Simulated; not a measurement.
# Pb (Fm-3m) as a conductor: channels at the Fermi level, part 2 of 3

Aim: how many channels does Pb (Fm-3m) offer at the Fermi level, and how does that depend on direction?

unnamed code; plane-wave DFT, PBE, PAW files; ballistic transport by layer matching (Landauer), zero bias.

So far, lead conductance per cell (G₀): step 3 (current along the normal of (100)) 1.56.

## 5. Current along the normal of (111)

The cell is set up so that its first two vectors span the (111) plane. A perfect crystal passes every channel, so the count of right-moving states at the Fermi level is the result.

System of this step: Pb. The structure is cubic, space group Fm-3m (No. 225). Conventional cell: a = 4.951 Å, b = 4.951 Å, c = 4.951 Å, α = 90.00°, β = 90.00°, γ = 90.00°. Pb has 12 Pb at 3.50 Å nearest. built on the (1 1 1) plane.

input.yaml

```yaml
crystal:
  lattice:
    - [3.5007442523, 0.0, 0.0]
    - [-1.7503721261, 3.0317334546, 0.0]
    - [1.7503721261, -1.0105778182, 2.8583457127]
  atoms:
    - { symbol: Pb, position: [0.0, 0.0, 0.0] }
hamiltonian:
  xc: pbe
scf:
  occupations: { method: methfessel_paxton, width: 0.1 }
kpoints:
  mp_grid: { grid: [14, 14, 14] }
output:
  transmission:
    leads: [[0, 0]]
    kmesh: [26, 26]
    e_range: [-0.27, 0.27]
    de: 0.036
```

The run is started by

```
dft run input.yaml --threads 4 --pin off --max-ram 14336MiB --backend cpu --events-out ev --progress --plain --runs-dir out
```

Numbers of over 12 decimals in the logs are rounded to 6 here.

Log:

```text
[...]
Crystal: 1 atoms, lattice volume = 30.337 Å³
Basis set: ecut = 420 eV, 609 PW (Γ)
Bands: 11, of which v1, the nominal top of the filled ones, is band 7 counted from 1 (6 counted from 0)
Symmetry: 48 space group operations
[...]
k-points: 104 of 2744
[...]
SCF iter   1: F=—  HF=-11906.406691 eV  |F-HF|=—  |Δ(HF+E_count)|=         —  Δρ=5.23e-4  dr2=4.75e-5  ethr=1.77e-3  ⟨swp⟩=5.6  Hψ=7526  notcnv=0
[...]
SCF iter   5: F=-11906.406309 eV  HF=-11906.406309 eV  |F-HF|=4.71e-8  |Δ(HF+E_count)|=   2.01e-7  S|Δr|=    0.00e0  Δρ=1.03e-5  dr2=4.22e-8  ethr=7.14e-10  ⟨swp⟩=4.2  Hψ=4344  notcnv=0
SCF 1 converged in 5 iterations: F = -11906.406309 eV  dr2 = 4.22e-8
[...]
transmission: 28 of 280 steps passed
transmission: 56 of 280 steps passed
[...]
transmission: 280 of 280 steps passed
SCF converged after 5 iterations
[...]
Free energy (F): -11906.406309 eV
[...]
Internal energy: -11906.406316 eV  (E = F + TS)
E sigma→0 (E₀):  -11906.406311 eV
Entropy (-TS):   0.000007 eV (0.007 meV/atom)
Fermi energy:    11.004837 eV
[...]
--- Band table (eV; the first three rows and the last of 104) ---
  k-point 0: bands = [... 3 lower, -5.9804, -5.9804, -0.7852, 18.3756, 18.3756, 18.3756, 20.7100, 22.2997]
  k-point 1: bands = [... 3 lower, -5.9809, -5.9809, -0.6870, 17.1813, 18.2515, 18.2515, 20.4829, 22.8263]
  k-point 2: bands = [... 3 lower, -5.9783, -5.9783, -0.3919, 15.0126, 17.9364, 17.9364, 20.2030, 23.6201]
  k-point 103: bands = [... 3 lower, -5.9281, -5.8119, 4.3576, 9.1066, 10.1181, 11.2842, 21.1852, 22.0226]
--- Transmission ---
  basis      : 91 plane waves across, 4 finite elements along
  points     : 70, standing for a mesh of 26 x 26
[...]
crystal 0  : Pb1, at the sites [0, 0], period 2.8583 Å: whole cells are its period
[...]
filled         : 1.5 meV over the level at which it is neutral
    channels       : 1.244083e0 a spin
[...]
slowest decay  : 0.0203 /Å at (0.4231, 0.1154)
```

Elapsed: 16 s, on 4 threads of Arm Neoverse V1, shared host; peak memory 0.34 GiB; 59 s of CPU time.

This step gave:

* free energy: -11906.4063 eV
* Fermi energy: 11.00 eV
* cell area: 10.61 Å²
* ballistic conductance of the lead: 9.19e14 S/m²
* estimated errors of the lead's conductance: 0, 5, 0.1 % (band edges, k-mesh, distance from neutral)
* lead conductance per cell: 1.259 G₀

Per spin. Open channels, zone mean, lead against energy, zero at the Fermi level:

```
energy (eV)  open channels, zone mean, lead
     -0.270                            1.28
     -0.234                            1.29
     -0.198                            1.27
     -0.162                            1.25
     -0.126                            1.24
     -0.090                            1.24
     -0.054                            1.23
     -0.018                            1.26
      0.018                            1.24
      0.054                            1.30
      0.090                            1.32
      0.126                            1.32
      0.162                            1.32
      0.198                            1.32
      0.234                            1.31
      0.270                            1.32
```

Open channels over k1 and k2. At -0.0180 eV from the Fermi level (the log's summary may quote the solved energy on the other side of it).

Ten even steps from '_' (0.00) to '@' (2.00):
```
__++++++++++++++++++++++++++______++++@@@@@@++++____
++++++++++++++++++++++++++++++++____@@@@@@@@@@@@____
++++++++@@@@@@@@@@@@@@@@@@++++++++++@@++++@@++++@@++
++++++@@@@@@@@@@@@@@@@@@@@@@@@++++++++@@++++++++@@++
++++++@@@@@@@@@@++++++@@@@@@@@@@++++++@@@@@@++@@@@@@
++++++@@@@@@@@@@++++++++@@@@@@@@@@++++++@@@@++++@@@@
++++++@@@@@@@@++++++++++++++@@@@@@@@++++++@@@@++@@@@
++++++@@@@++++++++++++++++++++++++@@@@++++++++@@@@++
++++++@@@@++++++++++++++++++++++++++@@@@++++++++__++
++++++@@@@++++++++++++++++++++++++++++@@@@++++++____
++++++@@@@@@++++++++++++++++++++++++++@@@@@@++++++__
__++++@@@@@@@@++++++++++++++++++++++++@@@@@@@@++++__
__++++++@@@@@@++++++++++++++++++++++++++@@@@@@++++++
____++++@@@@@@@@++++++++++++++++++++++++@@@@@@@@++++
++__++++++@@@@@@++++++++++++++++++++++++++@@@@@@++++
++____++++++@@@@++++++++++++++++++++++++++++@@@@++++
++++__++++++++@@@@++++++++++++++++++++++++++@@@@++++
++++@@@@++++++++@@@@++++++++++++++++++++++++@@@@++++
++@@@@++@@@@++++++@@@@@@@@++++++++++++++@@@@@@@@++++
++@@@@++++@@@@++++++@@@@@@@@@@++++++++@@@@@@@@@@++++
++@@@@@@++@@@@@@++++++@@@@@@@@@@++++++@@@@@@@@@@++++
++++@@++++++++@@++++++++@@@@@@@@@@@@@@@@@@@@@@@@++++
++++@@++++@@++++@@++++++++++@@@@@@@@@@@@@@@@@@++++++
++____@@@@@@@@@@@@____++++++++++++++++++++++++++++++
______++++@@@@@@++++______++++++++++++++++++++++++++
____++++++++++++++++++++______++++++++++++++++++++__
```
Columns: k1 (b1) from -0.5 to 0.462; rows upwards: k2 (b2) from -0.5 to 0.462.

K parallel (0, 0); listed up to 1.5 Å⁻¹. Im kz of the slowest decaying states against energy, zero at the Fermi level:

```
energy (eV)  decay 1 (Å⁻¹)  decay 2 (Å⁻¹)  decay 3 (Å⁻¹)
     -0.270           1.08           1.40           1.49
     -0.234           1.08           1.39           1.49
     -0.198           1.08           1.39           1.49
     -0.162           1.08           1.39           1.48
     -0.126           1.08           1.39           1.48
     -0.090           1.07           1.39           1.48
     -0.054           1.07           1.39           1.48
     -0.018           1.07           1.39           1.47
      0.018           1.07           1.39           1.47
      0.054           1.06           1.39           1.47
      0.090           1.06           1.39           1.47
      0.126           1.06           1.39           1.46
      0.162           1.06           1.39           1.46
      0.198           1.05           1.39           1.46
      0.234           1.05           1.39           1.46
      0.270           1.05           1.39           1.46
```

The ballistic conductance of the lead is 9.2e14 S/m², 4.4 % over the 8.8e14 S/m² of the last finished run, within the error estimates, leads' steps apart, of 7.4 and 5 %.

## 6. Sums over the Fermi surface

This step: plane-wave DFT, PBE, PAW files; ballistic transport by layer matching (Landauer), zero bias; Drude sums at 300 K from the states by energy.

Numbers from this step:

```
neutral level                                   : -0.007947 eV from the run's Fermi level
DOS at the Fermi level                          : 0.5041 states/eV a cell
DOS at the Fermi level per atom                 : 0.5041 states/eV an atom
plasma energies                                 : 9.421, 9.421, 9.421 eV
r.m.s. Fermi speed                              : 1429742 m/s
resistivity × relaxation time, principal values : 5.51e-22, 5.51e-22, 5.51e-22 Ω m s
resistivity × relaxation time                   : 5.51e-22 Ω m s
```

Conductivity over relaxation time, 300 K, Cartesian axes of the cell (S/(m s)):

```
1814009999999999934464                      0                      0
                     0 1814009999999999934464                      0
                     0                      0 1814009999999999934464
```

Table of density of states, thermal kernel of 300 K by energy, zero at the neutral level; read off at these points:

```
energy (eV)  density of states, thermal kernel of 300 K (states/eV a cell)
      -1.50                                                          0.416
      -1.35                                                          0.434
      -1.20                                                          0.462
      -1.05                                                          0.479
      -0.95                                                          0.487
      -0.80                                                          0.496
      -0.65                                                          0.502
      -0.50                                                          0.505
      -0.35                                                          0.506
      -0.20                                                          0.506
      -0.05                                                          0.505
       0.00                                                          0.504
       0.05                                                          0.503
       0.20                                                          0.504
       0.35                                                          0.531
       0.50                                                          0.549
       0.65                                                          0.564
       0.80                                                          0.577
       0.95                                                          0.591
       1.05                                                          0.601
       1.20                                                          0.616
       1.35                                                          0.632
       1.50                                                          0.651
```

The squared plasma energy, xx = yy = zz by chemical potential, zero at the neutral level:

```
chemical potential (eV)  squared plasma energy, xx = yy = zz (eV²)
                  -1.50                                       56.2
                  -1.35                                       59.8
                  -1.20                                       64.1
                  -1.05                                       68.1
                  -0.95                                       70.6
                  -0.80                                       74.1
                  -0.65                                       77.4
                  -0.50                                       80.5
                  -0.35                                       83.3
                  -0.20                                       85.8
                  -0.05                                       88.1
                   0.00                                       88.8
                   0.05                                       89.4
                   0.20                                       91.3
                   0.35                                       93.7
                   0.50                                       96.9
                   0.65                                        101
                   0.80                                        104
                   0.95                                        108
                   1.05                                        111
                   1.20                                        115
                   1.35                                        119
                   1.50                                        123
```

The last column is rho x lambda for a spherical Fermi surface alone. Sharvin, by row:

```
   run  G per area (S/m²)  0.75 / (G per area) (Ω m²)
hkl100            9.88e14                    7.59e-16
hkl110            8.80e14                    8.52e-16
hkl111            9.19e14                    8.16e-16
```

## 7. Transmission mesh of span 20 Å

This rung of the mesh ladder takes 8×8 points.

This step: plane-wave DFT, PBE, PAW files; ballistic transport by layer matching (Landauer), zero bias.

input.yaml, the sections that differ from step 5:

```yaml
output:
  transmission: { leads: [[0, 0]], kmesh: [8, 8], e_range: [-0.27, 0.27], de: 0.036 }
# crystal, hamiltonian, scf, kpoints: as in step 5
```

Log:

```text
[...]
Crystal: 1 atoms, lattice volume = 30.337 Å³
Basis set: ecut = 420 eV, 609 PW (Γ)
Bands: 11, of which v1, the nominal top of the filled ones, is band 7 counted from 1 (6 counted from 0)
Symmetry: 48 space group operations
[...]
k-points: 104 of 2744
[...]
SCF iter   1: F=—  HF=-11906.406691 eV  |F-HF|=—  |Δ(HF+E_count)|=         —  Δρ=5.23e-4  dr2=4.75e-5  ethr=1.77e-3  ⟨swp⟩=5.6  Hψ=7526  notcnv=0
[...]
SCF iter   5: F=-11906.406309 eV  HF=-11906.406309 eV  |F-HF|=4.71e-8  |Δ(HF+E_count)|=   2.01e-7  S|Δr|=    0.00e0  Δρ=1.03e-5  dr2=4.22e-8  ethr=7.14e-10  ⟨swp⟩=4.2  Hψ=4344  notcnv=0
SCF 1 converged in 5 iterations: F = -11906.406309 eV  dr2 = 4.22e-8
[...]
transmission: 4 of 40 steps passed
transmission: 8 of 40 steps passed
[...]
transmission: 40 of 40 steps passed
SCF converged after 5 iterations
[...]
Free energy (F): -11906.406309 eV
[...]
Internal energy: -11906.406316 eV  (E = F + TS)
E sigma→0 (E₀):  -11906.406311 eV
Entropy (-TS):   0.000007 eV (0.007 meV/atom)
Fermi energy:    11.004837 eV
[...]
--- Band table (eV; the first three rows and the last of 104) ---
  k-point 0: bands = [... 3 lower, -5.9804, -5.9804, -0.7852, 18.3756, 18.3756, 18.3756, 20.7100, 22.2997]
  k-point 1: bands = [... 3 lower, -5.9809, -5.9809, -0.6870, 17.1813, 18.2515, 18.2515, 20.4829, 22.8263]
  k-point 2: bands = [... 3 lower, -5.9783, -5.9783, -0.3919, 15.0126, 17.9364, 17.9364, 20.2030, 23.6201]
  k-point 103: bands = [... 3 lower, -5.9281, -5.8119, 4.3576, 9.1066, 10.1181, 11.2842, 21.1852, 22.0226]
--- Transmission ---
  basis      : 91 plane waves across, 4 finite elements along
  points     : 10, standing for a mesh of 8 x 8
[...]
crystal 0  : Pb1, at the sites [0, 0], period 2.8583 Å: whole cells are its period
[...]
filled         : 3.5 meV under the level at which it is neutral
    channels       : 1.234375e0 a spin
[...]
slowest decay  : 0.0994 /Å at (0.5000, 0.0000)
```

Wall time 2.8 s (4 threads); peak memory 0.32 GiB.

The run finished with changed settings (output.transmission.kmesh = [8, 8]); it serves as a test.

## 8. Transmission mesh of span 40 Å

This rung of the mesh ladder takes 14×14 points.

input.yaml: that of step 7 with these lines changed.

```diff
@@ -14,2 +14,6 @@
 output:
-  transmission: { leads: [[0, 0]], kmesh: [8, 8], e_range: [-0.27, 0.27], de: 0.036 }
+  transmission:
+    leads: [[0, 0]]
+    kmesh: [14, 14]
+    e_range: [-0.27, 0.27]
+    de: 0.036
```

Log:

```text
[...]
Crystal: 1 atoms, lattice volume = 30.337 Å³
Basis set: ecut = 420 eV, 609 PW (Γ)
Bands: 11, of which v1, the nominal top of the filled ones, is band 7 counted from 1 (6 counted from 0)
Symmetry: 48 space group operations
[...]
k-points: 104 of 2744
[...]
SCF iter   1: F=—  HF=-11906.406691 eV  |F-HF|=—  |Δ(HF+E_count)|=         —  Δρ=5.23e-4  dr2=4.75e-5  ethr=1.77e-3  ⟨swp⟩=5.6  Hψ=7526  notcnv=0
[...]
SCF iter   5: F=-11906.406309 eV  HF=-11906.406309 eV  |F-HF|=4.71e-8  |Δ(HF+E_count)|=   2.01e-7  S|Δr|=    0.00e0  Δρ=1.03e-5  dr2=4.22e-8  ethr=7.14e-10  ⟨swp⟩=4.2  Hψ=4344  notcnv=0
SCF 1 converged in 5 iterations: F = -11906.406309 eV  dr2 = 4.22e-8
[...]
transmission: 12 of 96 steps passed
transmission: 20 of 96 steps passed
[...]
transmission: 96 of 96 steps passed
SCF converged after 5 iterations
[...]
Free energy (F): -11906.406309 eV
[...]
Internal energy: -11906.406316 eV  (E = F + TS)
E sigma→0 (E₀):  -11906.406311 eV
Entropy (-TS):   0.000007 eV (0.007 meV/atom)
Fermi energy:    11.004837 eV
[...]
--- Band table (eV; the first three rows and the last of 104) ---
  k-point 0: bands = [... 3 lower, -5.9804, -5.9804, -0.7852, 18.3756, 18.3756, 18.3756, 20.7100, 22.2997]
  k-point 1: bands = [... 3 lower, -5.9809, -5.9809, -0.6870, 17.1813, 18.2515, 18.2515, 20.4829, 22.8263]
  k-point 2: bands = [... 3 lower, -5.9783, -5.9783, -0.3919, 15.0126, 17.9364, 17.9364, 20.2030, 23.6201]
  k-point 103: bands = [... 3 lower, -5.9281, -5.8119, 4.3576, 9.1066, 10.1181, 11.2842, 21.1852, 22.0226]
--- Transmission ---
  basis      : 91 plane waves across, 4 finite elements along
  points     : 24, standing for a mesh of 14 x 14
[...]
crystal 0  : Pb1, at the sites [0, 0], period 2.8583 Å: whole cells are its period
[...]
filled         : 2.6 meV under the level at which it is neutral
    channels       : 1.290816e0 a spin
[...]
slowest decay  : 0.0643 /Å at (0.4286, 0.1429)
```

The job ended after 5.9 s (4 threads; peak memory 0.32 GiB).

The run finished with changed settings (output.transmission.kmesh = [14, 14]); it serves as a test.

(Continued in part 3 of 3.)

[Logs are printed without paths, hosts, clocks, repeated set-up lines and the standing remarks that a program may print on its own settings, such as how far it seeks lower states.]

[Hosts, paths, dates, database ids (printed as entryN), source tags and the programs' standing remarks are cut or masked in the printed files.]
